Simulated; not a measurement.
# Slab bands of 3 layers of Bi on Ag(111)

Wanted: the bands of 3 layers of Bi on Ag(111), and its levels against the vacuum.

Main program and level: unnamed code; plane-wave DFT, PBE, built-in PAW, in the first sound run; inputs show where later runs differ.

This is a report of a sequence of runs, with most program output left out.

**1. Starting point**

The cell holds 11 atoms: 8 Ag and 3 Bi. Its edges and angles: a = 2.892 Å, b = 2.892 Å, c = 41.614 Å, α = 90.0°, β = 90.0°, γ = 60.0°. Vacuum lies along c.

**2. Relaxation**

The structure is relaxed first, because levels and dipoles at a surface follow the positions of the outer atoms.

input.yaml

```yaml
crystal:
  lattice:
    - [2.8920667351, 0.0, 0.0]
    - [1.4460333675, 2.504603262, 0.0]
    - [0.0, 0.0, 41.6136260099]
  atoms:
    - { symbol: Ag, position: [0.6666666667, 0.6666666667, 0.2162753132] }
    - { symbol: Ag, position: [0.0, 0.0, 0.2730202506] }
    - { symbol: Ag, position: [0.3333333333, 0.3333333333, 0.3297651879] }
    - { symbol: Ag, position: [0.6666666667, 0.6666666667, 0.3865101253] }
    - { symbol: Ag, position: [0.0, 0.0, 0.4432550626] }
    - { symbol: Ag, position: [0.3333333333, 0.3333333333, 0.5] }
    - { symbol: Ag, position: [0.6666666667, 0.6666666667, 0.5567449374] }
    - { symbol: Ag, position: [0.0, 0.0, 0.6134898747] }
    - { symbol: Bi, position: [0.3333333333, 0.3333333333, 0.6702348121] }
    - { symbol: Bi, position: [0.6666666667, 0.6666666667, 0.7269797494] }
    - { symbol: Bi, position: [0.0, 0.0, 0.7837246868] }
kpoints:
  mp_grid: { grid: [18, 18, 1] }
hamiltonian:
  xc: pbe
scf:
  occupations: { method: fermi_dirac, width: 0.1 }
  convergence: { dr2_threshold: 1.0e-08 }
efield:
  axis: 3
  dipole_correction: true
  ramp_position: 0.97
  ramp_width: 0.06
relax:
  f_tol: 0.01
  max_steps: 60
  constraints: [{ sites: [2, 3, 4, 5] }]
output:
  write_potential: true
  write_density: true
  volumetric_format: npy
```

Launch:

```console
dft run input.yaml --threads 4 --pin off --max-ram 12288MiB --backend cpu --events-out ev --progress --plain --runs-dir out
```

Wall time 15 min (4 threads of Arm Neoverse V1, shared host); peak memory 1.6 GiB; 58 min of CPU time.

Relaxation path:

| step | energy less that of the first step (eV) | largest force component (eV/Å) |
| --- | --- | --- |
| 1 | 0.0000 | 5.9498 |
| 2 | -1.4934 | 3.6441 |
| 3 | -2.4046 | 2.5842 |
| 4 | -3.0241 | 1.8365 |
| 5 | -3.4375 | 1.3095 |
| 6 | -3.7182 | 0.9710 |
| 7 | -3.9418 | 0.8249 |
| 8 | -4.1304 | 0.6859 |
| 9 | -4.2767 | 0.5055 |
| 10 | -4.3981 | 0.3825 |
| 11 | -4.5010 | 0.2927 |
| 12 | -4.5887 | 0.2280 |
| 13 | -4.6560 | 0.1665 |
| 14 | -4.7083 | 0.1555 |
| 15 | -4.7430 | 0.0921 |
| 16 | -4.7638 | 0.0496 |
| 17 | -4.7723 | 0.0156 |
| 18 | -4.7724 | 0.0418 |
| 19 | -4.7726 | 0.0234 |
| 20 | -4.7734 | 0.0049 |
| 21 | -4.7734 | 0.0048 |

Forces are held to the 6 operations that the run works with; a distortion that breaks them can't arise in this run.

The atoms that moved most (Å):

| atom | dx | dy | dz | length |
| --- | --- | --- | --- | --- |
| Bi11 | 0.000 | 0.000 | 3.239 | 3.239 |
| Bi10 | 0.000 | 0.000 | 1.867 | 1.867 |
| Bi9 | 0.000 | 0.000 | 0.561 | 0.561 |
| Ag8 | 0.000 | 0.000 | 0.113 | 0.113 |
| Ag1 | 0.000 | 0.000 | -0.101 | 0.101 |
| Ag7 | 0.000 | 0.000 | 0.061 | 0.061 |
| Ag2 | 0.000 | 0.000 | -0.047 | 0.047 |

This step gave:

| Property | Result |
| --- | --- |
| energy at zero smearing | -97909.2935 eV |
| work function, upper face | 3.957 eV |
| work function, lower face | 4.465 eV |
| dipole along the normal | 0.02016 e·Å |
| step between the vacuum levels | -0.5074 eV |

The relaxation took 21 steps and lowered the energy by 4.8 eV; the largest force on the free atoms ends at 0.0048 eV/Å.

The work function of the upper face is 3.96 eV. The program marks this work function as in doubt.

**3. Bands and layer weights**

Projections on the atoms tell how each level spreads over the atomic layers. In a slab this thin or layered, weight on the outer layers doesn't make a level a surface state.

input.yaml

```yaml
crystal:
  lattice:
    - [2.8920667351, 0.0, 0.0]
    - [1.4460333675, 2.504603262, 0.0]
    - [0.0, 0.0, 41.6136260099]
  atoms:
    - { symbol: Ag, position: [0.6666666667, 0.6666666667, 0.2138367697] }
    - { symbol: Ag, position: [0.0, 0.0, 0.2718820585] }
    - { symbol: Ag, position: [0.3333333333, 0.3333333333, 0.3297651879] }
    - { symbol: Ag, position: [0.6666666667, 0.6666666667, 0.3865101253] }
    - { symbol: Ag, position: [0.0, 0.0, 0.4432550626] }
    - { symbol: Ag, position: [0.3333333333, 0.3333333333, 0.5] }
    - { symbol: Ag, position: [0.6666666667, 0.6666666667, 0.5582116427] }
    - { symbol: Ag, position: [0.0, 0.0, 0.6162055109] }
    - { symbol: Bi, position: [0.3333333333, 0.3333333333, 0.6837118033] }
    - { symbol: Bi, position: [0.6666666667, 0.6666666667, 0.7718517861] }
    - { symbol: Bi, position: [0.0, 0.0, 0.8615610735] }
kpoints:
  mp_grid: { grid: [18, 18, 1] }
  band_path:
    path: [[0, 0, 0], [0.5, 0, 0], [0.66666667, 0.33333333, 0], [0, 0, 0]]
    npoints: 24
hamiltonian:
  xc: pbe
scf:
  occupations: { method: fermi_dirac, width: 0.05 }
  convergence: { dr2_threshold: 1.0e-09 }
efield:
  axis: 3
  dipole_correction: true
  ramp_position: 0.97
  ramp_width: 0.06
output:
  fatbands: true
  dos: { projected: true, e_range: [-8, 5] }
  write_potential: true
  write_density: true
  volumetric_format: npy
  elf: true
```

Elapsed: 3 min, on 4 threads; peak memory 2.2 GiB; 12 min of CPU time.

This step gave:

| Item | Value |
| --- | --- |
| energy at zero smearing | -97909.2983 eV |
| work function, upper face | 3.963 eV |
| work function, lower face | 4.454 eV |
| dipole along the normal | 0.01954 e·Å |
| step between the vacuum levels | -0.4917 eV |

The density of states has structure finer than the step of the table below, so its rows give means over 0.25 eV, whole bins alone (the curve runs from -8 to 2 eV). Peaks (eV: height): -5.820: 30.7, -4.510: 42.7, -4.250: 31.9, -3.960: 30.5, -3.700: 32.7, -3.210: 30.9, -3.050: 36.8.

Table of density of states by energy, zero at the Fermi level; means over each step:

| energy (eV) | density of states (states/eV a cell) |
| --- | --- |
| -7.75 | 0.00130 |
| -7.50 | 0.242 |
| -7.25 | 0.471 |
| -7.00 | 0.774 |
| -6.75 | 1.26 |
| -6.50 | 2.11 |
| -6.25 | 6.99 |
| -6.00 | 18.0 |
| -5.75 | 26.9 |
| -5.50 | 23.1 |
| -5.25 | 20.6 |
| -5.00 | 22.8 |
| -4.75 | 25.3 |
| -4.50 | 32.4 |
| -4.25 | 25.0 |
| -4.00 | 25.5 |
| -3.75 | 27.5 |
| -3.50 | 24.8 |
| -3.25 | 26.0 |
| -3.00 | 28.9 |
| -2.75 | 9.63 |
| -2.50 | 3.56 |
| -2.25 | 3.01 |
| -2.00 | 3.24 |
| -1.75 | 3.02 |
| -1.50 | 3.57 |
| -1.25 | 4.18 |
| -1.00 | 3.69 |
| -0.75 | 3.74 |
| -0.50 | 3.54 |
| -0.25 | 4.27 |
| 0.00 | 3.58 |
| 0.25 | 3.87 |
| 0.50 | 4.25 |
| 0.75 | 4.31 |
| 1.00 | 3.71 |
| 1.25 | 3.52 |
| 1.50 | 4.10 |
| 1.75 | 4.49 |

Projected DOS per atom over height of the atomic layer and energy from the Fermi level. Layers: Ag Ag Ag Ag Ag Ag Ag Ag Bi Bi Bi from below.

Ten even steps from '0' (0.00 states/eV) to '9' (4.11 states/eV), each cell a mean:
```
00000000110
00000000011
00000000111
00000000111
00000000111
00000000111
00000000111
00000000111
00000000111
00000000011
44444421011
98777785011
96767688000
96666768011
78888888111
56665657100
68656678100
15677664000
00011000000
00000000000
00000000000
00000000000
```
Columns: height of the atomic layer (Å) from 8.90 to 35.9 (not evenly spaced); rows upwards: energy from the Fermi level (eV) from -7.96 to 1.95.

Shares of the projected weight; 11 atomic layers. Electronic bands along the path, in eV, zero at the Fermi level:

| point | band 96 | band 97 | band 98 | band 99 | band 100 | band 101 | band 102 | band 103 |
| --- | --- | --- | --- | --- | --- | --- | --- | --- |
| Γ | -3.11 | -3.00 | -3.00 | -2.64 | -1.50 | -0.19 | 1.27 | 2.88 |
| halfway | -2.47 | -1.83 | -1.23 | -0.35 | 0.77 | 0.84 | 1.13 | 1.45 |
| M | -0.09 | 0.30 | 0.67 | 0.80 | 1.03 | 1.27 | 1.46 | 1.60 |
| halfway | 0.35 | 0.47 | 0.73 | 1.14 | 1.28 | 1.37 | 1.58 | 1.82 |
| K | -3.03 | 1.27 | 1.44 | 1.67 | 3.23 | 3.24 | 3.27 | 3.44 |
| halfway | -1.91 | -1.28 | -0.68 | 0.21 | 0.47 | 0.65 | 0.82 | 1.35 |
| Γ | -3.11 | -3.00 | -3.00 | -2.64 | -1.50 | -0.19 | 1.27 | 2.88 |

Of the projections kept (top two layers, bottom two layers, interior), the largest for each band there; the rest of the weight can lie on other orbitals:

| point | band 96 | band 97 | band 98 | band 99 | band 100 | band 101 | band 102 | band 103 |
| --- | --- | --- | --- | --- | --- | --- | --- | --- |
| Γ | interior 0.53 | interior 0.76 | interior 0.76 | interior 0.57 | interior 0.61 | interior 0.51 | interior 0.97 | interior 0.81 |
| M | top two layers 0.75 | interior 0.80 | interior 0.53 | top two layers 0.72 | interior 0.74 | interior 0.70 | interior 0.73 | bottom two layers 0.63 |
| K | interior 0.72 | interior 0.99 | top two layers 0.99 | top two layers 1.00 | interior 0.82 | interior 0.92 | interior 0.99 | interior 0.59 |
| Γ | interior 0.53 | interior 0.76 | interior 0.76 | interior 0.57 | interior 0.61 | interior 0.51 | interior 0.97 | interior 0.81 |

Surface states, by row:

| point | level (eV from the Fermi level) | share on the top two layers | share on the bottom two layers |
| --- | --- | --- | --- |
| K | 1.44 | 0.9914 | 0 |
| K | 1.671 | 0.9995 | 0 |
| M | -2.674 | 0 | 0.9891 |
| M | -0.1893 | 0.8578 | 0.04987 |
| M | -0.0926 | 0.7533 | 0.02133 |
| M | 0.8016 | 0.7193 | 0.03175 |

Valence density in the ca plane at fractional y = 0.000, with atoms of Ag and Bi within 0.2 Å of it. It is the smooth field of the valence electrons, not physical close to the nuclei.

Values in e/Å³, 5 rows by 16 columns, each cell a mean:
```
 2  0  0  0  0  0  8  3  0  0  0  0  0  0  0  0
 0  0  0  0  1  0  1  0  0  1  0  0  0  1  0  0
 0  1  1  0  1  0  0  0  0  1  0  0  1  1  0  0
 1  0  0  0  0  0  2  1  0  1  0  0  0  0  0  0
 3  0  0  0  0  0 11  4  0  0  0  0  0  0  0  0
```
Columns run along c (16.0 Å, from fractional 0.46 to 0.84 of the cell), rows up along a (2.9 Å). Atoms in or near the plane, at fractional coordinates: Ag at (0.62, 0.00).

Electrostatic potential energy in the ca plane at fractional y = 0.000, with atoms of Ag and Bi within 0.2 Å of it. With pseudopotentials it is smooth inside the atoms' cores, unlike the true potential.

Values in eV, 5 rows by 16 columns, each cell a mean:
```
 -3  11  12  13  11   8 -19  -7  10   6  10  13   9   7  12   8
  9   5   6  10   2  11   2   7   8  -6   7  13   3  -4  11  12
 12   1   1   7  -4  11  10  12   6 -15   4  12  -1 -12  10  13
  5   8   8  11   6  10  -7   2   9  -1   8  13   5   0  11  11
 -5  12  13  13  12   7 -20 -10  10   8  11  13  10   8  13   7
```
Columns run along c (16.0 Å, from fractional 0.46 to 0.84 of the cell; values clipped at the 3rd and 97th percentile), rows up along a (2.9 Å). Atoms in or near the plane, at fractional coordinates: Ag at (0.62, 0.00).

ELF in the ca plane at fractional y = 0.000, with atoms of Ag and Bi within 0.2 Å of it. It is the smooth field of the valence electrons, not physical close to the nuclei.

Ten even steps from '0' (0.07) to '9' (0.83), each cell a mean:
```
62111111111111114787521122322100022332210145
31111111111111112455311233333200133333321135
11112221111221111222112344444310244444431023
11113331112332111111112344444411344444442012
11112321112332111111112344444311344444441013
21111211111221111343211334444210234444431124
52111111111111113676411223332100123333210145
63111111111111114798521122221000012222210255
```
Columns run along c (16.0 Å, from fractional 0.46 to 0.84 of the cell), rows up along a (2.9 Å). Atoms in or near the plane, at fractional coordinates: Ag at (0.62, 0.00).

The work function of the upper face is 3.96 eV. The program marks this work function as in doubt.

**4. With spin-orbit coupling**

This step: plane-wave DFT, PBE, fully relativistic PAW with spin-orbit coupling.

Heavy atoms split their bands by spin-orbit coupling, so the bands are run again with fully relativistic files.

input.yaml, the sections that differ from step 3:

```yaml
hamiltonian:
  xc: pbe
  pseudopotentials: { kind: paw_fr }
magnetization:
  noncollinear: true
  spin_orbit: true
scf:
  occupations: { method: fermi_dirac, width: 0.05 }
  convergence: { dr2_threshold: 1.0e-08 }
output:
  fatbands: true
  write_potential: true
  write_density: true
  volumetric_format: npy
kpoints:
  mp_grid: { grid: [18, 18, 1] }
  band_path:
    path: [[0, 0, 0], [0.5, 0, 0], [0.66666667, 0.33333333, 0], [0, 0, 0]]
    npoints: 14
# crystal, efield: as in step 3
```

Elapsed: 21 min, on 4 threads; peak memory 7.8 GiB.

Numbers from this step:

* energy at zero smearing: -98053.8033 eV
* work function, upper face: 3.805 eV
* work function, lower face: 4.473 eV
* dipole along the normal: 0.02661 e·Å
* step between the vacuum levels: -0.6682 eV

Shares of the projected weight; 11 atomic layers. The electronic bands at the labelled points (eV, zero at the Fermi level):

| point | band 195 | band 196 | band 197 | band 198 | band 199 | band 200 | band 201 | band 202 |
| --- | --- | --- | --- | --- | --- | --- | --- | --- |
| Γ | -2.85 | -2.85 | -2.64 | -2.64 | -1.49 | -1.49 | -0.19 | -0.19 |
| halfway | -1.35 | -1.33 | -0.43 | -0.42 | 0.55 | 0.66 | 0.83 | 0.84 |
| M | 0.61 | 0.61 | 0.74 | 0.74 | 1.03 | 1.03 | 1.27 | 1.27 |
| halfway | 1.07 | 1.12 | 1.15 | 1.18 | 1.36 | 1.36 | 1.57 | 1.57 |
| K | 1.56 | 1.56 | 1.79 | 1.81 | 3.24 | 3.24 | 3.25 | 3.25 |
| halfway | -0.89 | -0.85 | -0.06 | 0.00 | 0.36 | 0.38 | 0.55 | 0.61 |
| Γ | -2.85 | -2.85 | -2.64 | -2.64 | -1.49 | -1.49 | -0.19 | -0.19 |

Of the projections kept (top two layers, bottom two layers, interior), the largest for each band there; the rest of the weight can lie on other orbitals:

| point | band 195 | band 196 | band 197 | band 198 | band 199 | band 200 | band 201 | band 202 |
| --- | --- | --- | --- | --- | --- | --- | --- | --- |
| Γ | interior 0.75 | interior 0.75 | interior 0.59 | interior 0.59 | interior 0.62 | interior 0.62 | interior 0.51 | interior 0.51 |
| M | top two layers 0.82 | top two layers 0.82 | interior 0.61 | interior 0.61 | interior 0.77 | interior 0.77 | interior 0.72 | interior 0.72 |
| K | top two layers 0.99 | top two layers 0.99 | top two layers 1.00 | top two layers 1.00 | interior 0.83 | interior 0.82 | interior 0.91 | interior 0.92 |
| Γ | interior 0.75 | interior 0.75 | interior 0.59 | interior 0.59 | interior 0.62 | interior 0.62 | interior 0.51 | interior 0.51 |

Surface states, by row:

| point | level (eV from the Fermi level) | share on the top two layers | share on the bottom two layers |
| --- | --- | --- | --- |
| K | 1.562 | 0.988 | 0 |
| K | 1.562 | 0.9903 | 0 |
| K | 1.788 | 0.9995 | 0 |
| K | 1.814 | 0.9994 | 0 |
| M | -0.2261 | 0.9168 | 0.01231 |
| M | -0.2261 | 0.9168 | 0.01231 |
| M | 0.6067 | 0.8171 | 0.01615 |
| M | 0.6067 | 0.8171 | 0.01615 |

The work function of the upper face is 3.80 eV. The program marks this work function as in doubt.

**5. Close to the zone centre**

A Rashba splitting shows at small k, so a short path out of the zone centre is sampled finely.

input.yaml, as its differences from that of step 4:

```diff
@@ -38,4 +38,2 @@
   mp_grid: { grid: [18, 18, 1] }
-  band_path:
-    path: [[0, 0, 0], [0.5, 0, 0], [0.66666667, 0.33333333, 0], [0, 0, 0]]
-    npoints: 14
+  band_path: { path: [[0, 0, 0], [0.1196, 0, 0]], npoints: 30 }
```

Run time: 18 min. Hardware: 4 threads; peak memory 7.8 GiB.

Shares of the projected weight; 11 atomic layers. Electronic bands along the path, in eV, zero at the Fermi level:

| point | band 197 | band 198 | band 199 | band 200 | band 201 | band 202 | band 203 | band 204 |
| --- | --- | --- | --- | --- | --- | --- | --- | --- |
| Γ | -2.64 | -2.64 | -1.49 | -1.49 | -0.19 | -0.19 | 1.25 | 1.25 |
| halfway | -2.29 | -2.29 | -1.23 | -1.22 | 0.01 | 0.03 | 1.35 | 1.37 |
| end | -1.75 | -1.75 | -0.68 | -0.67 | 0.55 | 0.57 | 1.67 | 1.70 |

Of the projections kept (top two layers, bottom two layers, interior), the largest for each band there; the rest of the weight can lie on other orbitals:

| point | band 197 | band 198 | band 199 | band 200 | band 201 | band 202 | band 203 | band 204 |
| --- | --- | --- | --- | --- | --- | --- | --- | --- |
| Γ | interior 0.59 | interior 0.59 | interior 0.62 | interior 0.62 | interior 0.51 | interior 0.51 | interior 0.97 | interior 0.97 |
| end | interior 0.69 | interior 0.69 | interior 0.68 | interior 0.68 | interior 0.68 | interior 0.68 | interior 0.95 | interior 0.94 |

The levels on this short path go into the next step. The program marks this work function as in doubt.

**6. Spin splitting**

This step: plane-wave DFT, PBE, fully relativistic PAW with spin-orbit coupling; spin splitting near the zone centre.

Levels that meet at the zone centre are followed outwards; a split that grows in proportion to k gives the Rashba parameter as ΔE/2k.

This step gave:

| Item | Value |
| --- | --- |
| largest split over 2k that stays linear in k | 0.08166 eV Å |

Groups of levels that meet at the zone centre and whose split, tested at two k, grows in proportion to k or stays under 1 meV; groups that fail this test are left out. Spin splitting, by row:

| level at the first point (eV from the Fermi level) | states | split at k = 0.030 1/A (eV) | split over 2k (eV Å) |
| --- | --- | --- | --- |
| -1.495 | 2 | 0.0015 | 0.025 |
| -0.1889 | 2 | 0.0044 | 0.07332 |
| 1.255 | 2 | 0.0049 | 0.08166 |

(Part 1 of 2 ends here.)

[Logs are printed without paths, hosts, clocks, repeated set-up lines and the standing remarks that a program may print on its own settings, such as how far it seeks lower states.]

[Hosts, paths, dates, database ids (printed as entryN), source tags and the programs' standing remarks are cut or masked in the printed files.]

[Maps of the electrostatic potential energy from the program leave out the sawtooth potential of an applied field or a dipole correction, so their vacuum need not be flat; planar profiles and work functions include it.]

[The density of states shown here was stored with 400 of the rows of the run's finer table, so its peaks can read low, often by over a quarter, or be missed, and its means over a window can be off by a tenth or more.]
